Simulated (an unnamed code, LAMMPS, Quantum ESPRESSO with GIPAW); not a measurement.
# Melt-quench, DFT and GIPAW on a model thiosilicate glass

Which local units give which NMR lines? A small periodic model is made and every site computed. The system is a thiosilicate glass of 30 atoms, Si10S20.

## 1. Making the glass

A disordered network takes many picoseconds of dynamics to form, which is cheap only with a classical potential.

10 SiO2 are placed at random in a cube, melted at 3500 K and cooled at 100 K/ps under a pair potential with partial charges, then annealed from 600 K and put through a short minimisation. The parameters are a working set for making starting structures, not a validated force field for this composition.

Input file glass.data:

```
glass

30 atoms
2 atom types

0 7.6631 xlo xhi
0 7.6631 ylo yhi
0 7.6631 zlo zhi

Masses

1 28.085 # Si
2 15.999 # O

Atoms # charge

1 1 2.4000 6.1182 3.8823 4.1164
2 1 2.4000 6.8307 1.0161 4.4702
3 1 2.4000 4.8854 2.3452 3.5796
4 1 2.4000 0.3831 0.7477 2.7153
5 1 2.4000 2.1457 6.7711 5.4204
6 1 2.4000 2.4763 2.5435 4.1079
7 1 2.4000 4.4815 5.1164 6.8425
8 1 2.4000 4.3433 6.6421 5.7041
9 1 2.4000 4.3706 4.1551 3.3826
10 1 2.4000 1.6113 4.4570 3.9110
11 2 -1.2000 2.3065 0.0506 7.4156
12 2 -1.2000 7.0477 1.9569 1.2137
13 2 -1.2000 5.7138 4.5250 1.9303
14 2 -1.2000 1.9300 1.6973 0.8149
15 2 -1.2000 1.0774 2.9444 5.7902
16 2 -1.2000 3.6452 7.5537 2.8829
17 2 -1.2000 4.4470 6.4808 1.0766
18 2 -1.2000 3.5591 1.8906 7.1157
19 2 -1.2000 2.3870 5.8251 2.4057
20 2 -1.2000 2.4063 4.7115 6.6980
21 2 -1.2000 0.1869 3.7608 7.3841
22 2 -1.2000 5.5409 1.3072 7.4705
23 2 -1.2000 4.5536 2.5898 5.4717
24 2 -1.2000 6.3249 6.6813 2.9547
[... 3 lines left out ...]
28 2 -1.2000 1.0420 4.6412 1.4157
29 2 -1.2000 3.8331 3.5990 0.0157
30 2 -1.2000 1.7812 7.2823 1.4879
```

Input file in.glass:

```
units metal
atom_style charge
boundary p p p
read_data glass.data
pair_style hybrid/overlay coul/dsf 0.25 8.0 pedone 5.5
pair_coeff * * coul/dsf
pair_coeff 1 1 pedone 0 1 1 20 # Si-Si
pair_coeff 1 2 pedone 0.340554 2.0067 2.1 1 # Si-O
pair_coeff 2 2 pedone 0.042395 1.379316 3.618701 22 # O-O
neigh_modify every 1 delay 0 check yes one 4000
minimize 1e-6 1e-6 300 3000
reset_timestep 0
timestep 0.001
velocity all create 3500 264 mom yes rot yes
thermo_style custom step temp pe press vol density
thermo 5000
fix 1 all nvt temp 3500 3500 0.1
run 20000
unfix 1
timestep 0.002
thermo 1333
dump 1 all custom 3200 quench.dump id type xs ys zs
dump_modify 1 sort id
fix 2 all nvt temp 3500 300 0.1
run 16000
unfix 2
undump 1
thermo 2500
fix 3 all npt temp 600 300 0.1 iso 1.0 1.0 1.0
run 15000
unfix 3
fix 4 all box/relax iso 0.0
minimize 1e-10 1e-8 2000 20000
write_dump all custom final.dump id type xs ys zs modify sort id
```

Launch:

```bash
$ lmp -in in.glass -log none -nocite
```

Numbers of over 12 decimals in the logs are rounded to 6 here.

What it wrote:

```text
LAMMPS
  orthogonal box = (0 0 0) to (7.6631 7.6631 7.6631)
  30 atoms
   Step          Temp          E_pair         E_mol          TotEng         Press
         0   0             -43.181053      0             -43.181053      524856.06
        92   0             -524.90193      0             -524.90193     -62808.19
Minimization stats:
  Stopping criterion = linesearch alpha is zero
  Energy initial, next-to-last, final =
     -43.181053  -524.901927757342  -524.901927757342
   Step          Temp          PotEng         Press          Volume        Density
         0   3500          -524.90193     -31666.921      450.001        2.2171097
      5000   4209.294      -512.27383     -107610.41      450.001        2.2171097
     10000   3241.9566     -517.53066     -69022.299      450.001        2.2171097
     15000   3047.0555     -512.96265      16235.906      450.001        2.2171097
     20000   3337.7262     -518.34344      11614.812      450.001        2.2171097
   Step          Temp          PotEng         Press          Volume        Density
     20000   3337.7262     -518.34344      11614.812      450.001        2.2171097
     21328   3428.6479     -513.66616     -35539.238      450.001        2.2171097
     22661   2917.2602     -517.95393     -10221.232      450.001        2.2171097
     23994   2875.3684     -519.21184     -26294.039      450.001        2.2171097
     25327   3094.3013     -522.05997     -24732.294      450.001        2.2171097
     26660   1847.4052     -517.09965     -34347.534      450.001        2.2171097
     27993   1725.6033     -525.64046     -24873.727      450.001        2.2171097
     29326   1629.0015     -524.5233      -34074.613      450.001        2.2171097
     30659   1636.3312     -526.72978     -29547.192      450.001        2.2171097
     31992   1067.0173     -526.39953     -16015.318      450.001        2.2171097
     33325   720.73273     -527.9951      -20219.978      450.001        2.2171097
     34658   631.97933     -528.56201     -4002.0076      450.001        2.2171097
     35991   267.9189      -529.76404     -18739.055      450.001        2.2171097
     36000   330.31887     -530.03251     -14988.382      450.001        2.2171097
   Step          Temp          PotEng         Press          Volume        Density
     36000   330.31887     -530.03251     -14988.382      450.001        2.2171097
     37500   609.1969      -528.6237       10582.749      436.75237      2.2843645
     40000   466.85585     -529.13181      14508.714      409.86698      2.4342083
     42500   552.84968     -529.7761      -22385.131      430.13877      2.3194877
     45000   376.39291     -529.91579      950.01683      417.57039      2.3893016
     47500   309.22609     -530.43359      22203.471      406.08829      2.4568589
     50000   330.73008     -530.01043     -8748.9199      427.4154       2.3342669
     51000   346.72666     -530.2667      -5496.3372      419.30142      2.3794377
WARNING: Energy due to 1 extra global DOFs will be included in minimizer energies
   Step          Temp          PotEng         Press          Volume        Density
     51000   346.72666     -530.2667      -5496.3372      419.30142      2.3794377
     51283   346.72666     -531.49371      3593.7277      415.88628      2.3989769
Minimization stats:
  Stopping criterion = energy tolerance
  Energy initial, next-to-last, final =
     -530.266704464857  -531.493713528486  -531.493713579297
```

After the quench: O replaced by S; the volume is scaled by 1.9.

## 2. DFT relaxation

Shieldings move by ppm for hundredths of an ångström, so the atoms must first be relaxed by DFT. Cell and atoms are free. D3 dispersion is added for the weak contacts.

This step: DFT, PBE-D3(BJ), plane waves, PAW, scalar-relativistic, relaxation; PAW set soft_1 (unnamed code).

Input file input.yaml:

```yaml
crystal:
  lattice:
    - [9.245052854, 0.0, 0.0]
    - [0.0, 9.245052854, 0.0]
    - [0.0, 0.0, 9.245052854]
  atoms:
    - { symbol: Si, position: [0.247071, 0.354273, 0.29094] }
    - { symbol: Si, position: [0.039418, 0.281205, 0.960767] }
    - { symbol: Si, position: [0.907165, 0.684274, 0.931819] }
    - { symbol: Si, position: [0.9875, 0.974506, 0.668605] }
    - { symbol: Si, position: [0.599521, 0.499826, 0.496092] }
    - { symbol: Si, position: [0.212608, 0.710386, 0.16865] }
    - { symbol: Si, position: [0.691943, 0.905314, 0.408274] }
    - { symbol: Si, position: [0.317837, 0.983209, 0.472254] }
    - { symbol: Si, position: [0.708489, 0.234423, 0.202105] }
    - { symbol: Si, position: [0.539374, 0.530264, 0.944213] }
    - { symbol: S, position: [0.190606, 0.921561, 0.628275] }
    - { symbol: S, position: [0.894975, 0.807631, 0.762616] }
    - { symbol: S, position: [0.522583, 0.976346, 0.529706] }
    - { symbol: S, position: [0.67689, 0.691628, 0.426309] }
    - { symbol: S, position: [0.29286, 0.847847, 0.305552] }
    - { symbol: S, position: [0.711318, 0.338639, 0.39796] }
    - { symbol: S, position: [0.414606, 0.461787, 0.38832] }
    - { symbol: S, position: [0.585532, 0.348384, 0.05998] }
    - { symbol: S, position: [0.562154, 0.502054, 0.718707] }
    - { symbol: S, position: [0.363005, 0.628486, 0.026783] }
    - { symbol: S, position: [0.878297, 0.981606, 0.483151] }
    - { symbol: S, position: [0.651598, 0.028229, 0.232373] }
    - { symbol: S, position: [0.22241, 0.277641, 0.079847] }
    - { symbol: S, position: [0.99546, 0.486209, 0.897054] }
    - { symbol: S, position: [0.246266, 0.178789, 0.410645] }
    - { symbol: S, position: [0.00038, 0.147421, 0.796807] }
    - { symbol: S, position: [0.709926, 0.651243, 0.998733] }
    - { symbol: S, position: [0.04416, 0.785829, 0.063165] }
    - { symbol: S, position: [0.898144, 0.236132, 0.114449] }
    - { symbol: S, position: [0.125417, 0.532322, 0.270626] }
  symmetry: { detect: false }
kpoints:
  mp_grid: { grid: [1, 1, 1] }
scf:
  occupations: { method: fermi_dirac, width: 0.05 }
hamiltonian:
  xc: pbe
  dispersion: d3bj
  pseudopotentials: { kind: paw, paw: { folder: soft_1 } }
output:
  forces: true
  stress: true
relax:
  f_tol: 0.04
  max_steps: 160
  escape_saddle: false
  cell: { stress_tol: 0.4, fix: [] }
```

Launch:

```bash
$ dft run input.yaml --threads 4 --pin off --max-ram 14336MiB --backend cpu --events-out ev --progress --plain --runs-dir out
```

What it wrote:

```text
Engine: dft, aarch64-unknown-linux-gnu
Pseudopotentials: kind: paw
Pseudopotential: Si, paw, valence charge 4, recommended cutoff 420 eV (normal), soft_1/Si.paw
Pseudopotential: S, paw, valence charge 6, recommended cutoff 420 eV (normal), soft_1/S.paw
Functional definition: PBE
  parameter kappa = 0.804
  parameter beta = 0.066725
  exchange = pbe_x(kappa = kappa, mu = beta*pi^2/3)
  correlation = pbe_c(beta = beta)
Crystal: 30 atoms, lattice volume = 790.184 Å³
Basis set: ecut = 420 eV, 15515 PW (Γ), exchange–correlation on 128×128×128 points (8 copies of the dense FFT grid, shifted against one another)
Bands: 110, of which v1, the nominal top of the filled ones, is band 80 counted from 1 (79 counted from 0)
Symmetry: 1 space group operations
k-points: 1
Non-local potential: Si, projectors of the file, l = 0: 2, l = 1: 2, l = 2: 1
Non-local potential: S, projectors of the file, l = 0: 2, l = 1: 2, l = 2: 1
PAW form: soft (Blöchl's): semilocal exchange-correlation on the pseudo side does not see the compensation charge
PAW one-centre angular grid: Si, 110 points (default); XC on 64 Gauss nodes
PAW one-centre angular grid: S, 110 points (default); XC on 64 Gauss nodes
Initial density: superposition of atomic densities (chi_scale 0.1, normalization cell, long waves kept (reshape's long-wave potential 0.02 eV rms))
Initial wavefunctions: pseudopotential atomic-orbital guess
Functional: x = pbe(κ = 0.804, μ = 0.219515), c = pbe(β = 0.066725)
SCF iter   1: F=—  HF=-24407.975181 eV  |F-HF|=—  |Δ(HF+E_count)|=         —  Δρ=4.22e-2  dr2=1.55e1  ethr=3.10e-3  ⟨swp⟩=9.0  Hψ=687  notcnv=0  defer=18
preconditioner: auto → Resta (q_TF=auto, 2.091 Å⁻¹)  ε∞=3.5  [insulator: Δε(μ)=1.162 eV  Ē_g=10.655 eV  σ=0.050 eV  W_gap=1.00  n_scr=122 (ndim 8)  ℏωp=16.7 eV  f_vac=0.139  D(μ)=0.00/eV (n_scr^D=0)  ε∞_Penn≈3.5]
SCF iter   2: F=—  HF=-24403.718647 eV  |F-HF|=—  |Δ(HF+E_count)|=    4.26e0  Δρ=2.05e-2  dr2=3.09e0  ethr=3.10e-3  ⟨swp⟩=3.0  Hψ=199  notcnv=0  defer=24
SCF iter   3: F=—  HF=-24402.987954 eV  |F-HF|=—  |Δ(HF+E_count)|=   7.31e-1  Δρ=3.57e-3  dr2=9.82e-2  ethr=1.93e-3  ⟨swp⟩=3.0  Hψ=172  notcnv=0  defer=24
SCF iter   4: F=—  HF=-24403.010840 eV  |F-HF|=—  |Δ(HF+E_count)|=   2.29e-2  Δρ=7.84e-4  dr2=9.35e-3  ethr=6.13e-5  ⟨swp⟩=2.0  Hψ=149  notcnv=0  defer=24
SCF iter   5: F=—  HF=-24403.017009 eV  |F-HF|=—  |Δ(HF+E_count)|=   6.17e-3  Δρ=3.06e-4  dr2=1.73e-3  ethr=5.85e-6  ⟨swp⟩=2.0  Hψ=146  notcnv=0  defer=24
SCF iter   6: F=—  HF=-24403.017651 eV  |F-HF|=—  |Δ(HF+E_count)|=   6.42e-4  Δρ=1.14e-4  dr2=3.05e-4  ethr=1.08e-6  ⟨swp⟩=2.0  Hψ=138  notcnv=0  defer=24
SCF iter   7: F=—  HF=-24403.017622 eV  |F-HF|=—  |Δ(HF+E_count)|=   2.94e-5  Δρ=2.97e-5  dr2=1.69e-5  ethr=1.90e-7  ⟨swp⟩=2.0  Hψ=145  notcnv=0  defer=24
SCF iter   8: F=—  HF=-24403.018288 eV  |F-HF|=—  |Δ(HF+E_count)|=   6.67e-4  Δρ=1.23e-5  dr2=2.83e-6  ethr=1.06e-8  ⟨swp⟩=2.0  Hψ=175  notcnv=0  defer=24
SCF iter   9: F=—  HF=-24403.018287 eV  |F-HF|=—  |Δ(HF+E_count)|=   1.41e-6  Δρ=4.06e-6  dr2=3.24e-7  ethr=1.77e-9  ⟨swp⟩=3.0  Hψ=178  notcnv=0  defer=24
SCF iter  10: F=-24403.018287 eV  HF=-24403.018287 eV  |F-HF|=2.91e-8  |Δ(HF+E_count)|=   9.17e-8  Δρ=1.44e-6  dr2=5.12e-8  ethr=6.25e-11  ⟨swp⟩=6.0  Hψ=458  notcnv=0
SCF 1 converged in 10 iterations: F = -24403.018287 eV  dr2 = 5.12e-8
[... from here on, the SCF cycles and remarks between the steps are left out, and one step in 2 is shown ...]
relax step   1: F+E_penalty+E_count = -24403.01828658 eV  Δ(F+E_penalty+E_count) = +0.000e0 eV  max|allowed force component| = 4.211e0 eV/Å  Δτ_max = 0.0000 Å  P = +13.121 GPa  Ω = 790.184 Å³  (10 SCF iters, dr2 threshold 1.00e-7 eV, accepted)
[...]
SCF converged after 4 iterations
Free energy (F): -24421.502346 eV
Harris-Foulkes:  -24421.502346 eV  (|F-HF|=4.98e-10)
Internal energy: -24421.502346 eV  (E = F + TS)
E sigma→0 (E₀):  -24421.502346 eV
Fermi energy:    5.168896 eV
--- Per-component energies (eV) ---
  E_band       = -261.873104
  E_kinetic    = 2544.468703
  E_local      = -3997.214615  (includes V_loc(G=0)·N_el)
  E_nonlocal   = 907.478166
  E_hartree    = 1314.530638
  E_xc         = -2346.599941
  E_vxc        = -2136.630538  (∫ρ·V_xc dr)
  E_paw        = -17285.326018  (= ΣΔE_a)
  E_vpaw       = -209.037165  (= ΣTr[D̂ρ^β])
  E_aug_tail   = 0.000349  (compensation charges beyond the density's cutoff)
  E_ewald      = -5550.743266
  E_disp       = -8.096362  (pairwise vdW)
  E_smearing   = -0.000000  (= −TS)
  E_closure    = -0.000000  (closes the sum)
  Σ components = -24421.502346   (vs F -24421.502346, Δ=0.00e0)
--- Forces (eV/Å), atoms counted from 1 ---
  atom   1  Si    -0.00490215    -0.00746837    -0.00004293
  atom   2  Si    -0.00450889     0.00377053    -0.00446472
  atom   3  Si    -0.00621703     0.00245772     0.00042422
  atom   4  Si     0.00477443     0.00628669    -0.00597940
  atom   5  Si     0.00294612    -0.01020915     0.00618668
  atom   6  Si     0.00313330     0.00196328     0.00576286
  atom   7  Si     0.00508148     0.00599179    -0.00800364
  atom   8  Si     0.00217425    -0.00064720    -0.00735914
  atom   9  Si    -0.01064671     0.00151332     0.00362714
  atom  10  Si     0.00341596    -0.00491648    -0.00651229
  atom  11  S      0.00530233     0.00160663     0.00682777
  atom  12  S      0.00101166    -0.00190273     0.00227480
  atom  13  S     -0.00744879    -0.00124167     0.00277069
  atom  14  S     -0.00986360     0.00743139     0.00276608
[...]
atom  26  S      0.00016451    -0.00359035    -0.00047842
  atom  27  S     -0.00059719    -0.00796256    -0.00550973
  atom  28  S      0.00474928    -0.00552034     0.00176349
  atom  29  S      0.00640998    -0.00485262     0.00294987
  atom  30  S      0.00013578     0.00761882    -0.00475357
  max |Σ_I F_I| component: 9.38e-6 eV/Å
--- Stress (GPa, compression-positive) ---
       -0.007144      -0.001877       0.012287
       -0.001877      -0.003723      -0.005499
        0.012287      -0.005499      -0.013917
  P = ⅓ Tr σ = -0.0083 GPa (-0.083 kbar)
--- Relaxed structure (27 steps of the walk, 25 accepted, 1 SCFs on fresh bases) ---
  F+E_penalty+E_count = -24421.50234578 eV   max|allowed force component| = 2.667e-2 eV/Å   (the final SCF, on the basis selected at the relaxed cell)
  cell:  # Å, volume = 669.4422 Å³
    - [8.935055, -0.033422, -0.232560]
    - [-0.033422, 8.820158, -0.039123]
    - [-0.232560, -0.039123, 8.500887]
  atoms:
    - { symbol: Si, position: [0.253066, 0.328727, 0.247856] }
    - { symbol: Si, position: [0.015109, 0.300046, 0.948710] }
    - { symbol: Si, position: [0.906928, 0.709512, 0.970912] }
    - { symbol: Si, position: [0.976882, 0.983023, 0.680288] }
    - { symbol: Si, position: [0.597960, 0.492766, 0.481681] }
    - { symbol: Si, position: [0.233674, 0.680132, 0.180722] }
    - { symbol: Si, position: [0.667846, 0.919133, 0.431165] }
    - { symbol: Si, position: [0.319051, 0.984390, 0.509957] }
    - { symbol: Si, position: [0.707810, 0.227979, 0.195206] }
    - { symbol: Si, position: [0.553285, 0.522995, 0.939132] }
    - { symbol: S, position: [0.202378, 0.903138, 0.710920] }
    - { symbol: S, position: [0.811012, 0.876872, 0.818315] }
    - { symbol: S, position: [0.541435, 1.016285, 0.615907] }
    - { symbol: S, position: [0.738954, 0.684215, 0.455309] }
    - { symbol: S, position: [0.367100, 0.784674, 0.373237] }
    - { symbol: S, position: [0.756740, 0.321081, 0.429875] }
    - { symbol: S, position: [0.457689, 0.465531, 0.266571] }
    - { symbol: S, position: [0.620137, 0.290111, -0.038643] }
    - { symbol: S, position: [0.472815, 0.490899, 0.687267] }
    - { symbol: S, position: [0.337179, 0.637700, -0.040046] }
    - { symbol: S, position: [0.908198, 0.972088, 0.435455] }
    - { symbol: S, position: [0.583720, 0.019326, 0.208637] }
    - { symbol: S, position: [0.247589, 0.244697, 0.0094523] }
    - { symbol: S, position: [0.976923, 0.522176, 0.839224] }
    - { symbol: S, position: [0.216505, 0.198627, 0.453225] }
    - { symbol: S, position: [-0.040084, 0.220388, 0.715345] }
    - { symbol: S, position: [0.706886, 0.658471, 1.088609] }
    - { symbol: S, position: [0.072053, 0.844477, 0.103363] }
    - { symbol: S, position: [0.936548, 0.181337, 0.146991] }
    - { symbol: S, position: [0.092123, 0.506670, 0.270135] }
```

Wall time 53 s (4 threads of Arm Neoverse V1, shared host); peak memory 0.63 GiB.

Step by step (22 of 28):

| step | energy less that of the first step (eV) | largest force component (eV/Å) | pressure (GPa) | volume (Å³) |
| --- | --- | --- | --- | --- |
| 1 | 0.0000 | 4.2107 | 13.12 | 790.18 |
| 2 | -10.1121 | 1.6312 | 2.60 | 838.37 |
| 4 | -15.7247 | 0.5686 | -1.81 | 808.95 |
| 5 | -16.8179 | 0.3869 | -1.44 | 765.25 |
| 6 | -17.3899 | 0.3508 | -0.28 | 716.33 |
| 7 | -17.6736 | 0.4600 | -0.20 | 702.86 |
| 9 | -18.1176 | 0.2387 | -0.18 | 692.63 |
| 10 | -18.2398 | 0.1595 | -0.11 | 686.01 |
| 11 | -18.2943 | 0.1476 | -0.08 | 681.75 |
| 13 | -18.3427 | 0.1377 | -0.04 | 673.68 |
| 14 | -18.3590 | 0.0757 | 0.03 | 672.63 |
| 15 | -18.3780 | 0.1192 | -0.04 | 671.21 |
| 16 | -18.4026 | 0.1257 | -0.08 | 670.45 |
| 18 | -18.4402 | 0.1624 | -0.06 | 669.36 |
| 19 | -18.4330 | 0.3218 | -0.18 | 667.80 |
| 20 | -18.4564 | 0.0788 | 0.03 | 668.36 |
| 22 | -18.4735 | 0.0735 | -0.04 | 668.28 |
| 23 | -18.4781 | 0.1099 | -0.01 | 669.02 |
| 24 | -18.3951 | 0.3773 | 0.14 | 667.84 |
| 25 | -18.4871 | 0.0794 | 0.05 | 669.41 |
| 27 | -18.4905 | 0.0267 | -0.01 | 669.44 |
| 28* | -18.4841 | 0.0267 | -0.01 | 669.44 |

Relaxation steps marked * repeat the geometry before them on a plane-wave basis chosen anew for their cell, so energy and pressure can jump there. Other such steps can lie between the rows shown. Relaxation steps 19, 24 were tried and not accepted.

| cell as run | before | after | change |
| --- | --- | --- | --- |
| a (Å) | 9.245 | 8.938 | -3.3 % |
| b (Å) | 9.245 | 8.820 | -4.6 % |
| c (Å) | 9.245 | 8.504 | -8.0 % |
| α (°) | 90.00 | 90.51 | +0.6 % |
| β (°) | 90.00 | 93.06 | +3.4 % |
| γ (°) | 90.00 | 90.42 | +0.5 % |
| volume (Å³/atom) | 26.34 | 22.31 | -15.3 % |

The atoms that moved most (Å, as changes of fractional coordinates times the final cell):

```
atom      dx      dy      dz  length
 S17   0.413   0.036  -1.045   1.124
 S12  -0.765   0.611   0.490   1.095
 S18   0.334  -0.511  -0.844   1.042
 S15   0.650  -0.562   0.561   1.026
 S26  -0.345   0.648  -0.686   1.005
 S19  -0.791  -0.094  -0.246   0.833
 S13   0.147   0.348   0.727   0.819
 S27  -0.048   0.060   0.764   0.768
```

Final coordinates:

```xyz
30
Lattice="8.9351 -0.0334 -0.2326 -0.0334 8.8202 -0.0391 -0.2326 -0.0391 8.5009" Properties=species:S:1:pos:R:3 pbc="T T T"
Si    2.1925    2.8813    2.0353
Si   -0.0957    2.6088    8.0496
Si    7.8539    6.1897    8.0149
Si    8.5374    8.6112    5.5174
Si    5.2143    4.3074    3.9364
Si    2.0231    5.9840    1.4553
Si    5.8362    8.0677    3.4740
Si    2.6992    8.6519    4.2224
Si    6.2713    1.9795    1.4859
Si    4.7077    4.5577    7.8343
S     1.6127    7.9312    5.9611
S     7.0268    7.6750    6.7335
S     4.6606    8.9216    5.0701
S     6.4738    5.9924    3.6719
S     3.1670    6.8941    3.0568
S     6.6508    2.7899    3.4658
S     4.0119    4.0803    2.1414
S     5.5402    2.5396   -0.4841
S     4.0484    4.2871    5.7132
S     3.0007    5.6149   -0.4438
S     7.9810    8.5266    3.4525
S     5.1664    0.1428    1.6371
S     2.2018    2.1496    0.0132
S     8.5162    4.5402    6.8865
S     1.8224    1.7270    3.7947
S    -0.5319    1.9172    6.0818
S     6.0409    5.7416    9.0640
S     0.5915    7.4420    0.8289
S     8.3279    1.5624    1.0247
S     0.7434    4.4553    2.2551
```

(Part 1 of 3 ends here.)

[Banner, clock, file and message-heading lines were taken out of the pw.x and gipaw.x logs.]

[Logs are printed without paths, hosts, clocks, repeated set-up lines and the standing remarks that a program may print on its own settings, such as how far it seeks lower states.]

[Hosts, paths, dates, database ids (printed as entryN), source tags and the programs' standing remarks are cut or masked in the printed files.]

[Where a shifted k mesh is named, it is that of the shielding runs; field gradients and relaxations by the unnamed code can have run on the unshifted mesh.]

[This study's Quantum ESPRESSO runs used a patched development version (8.0dev).]
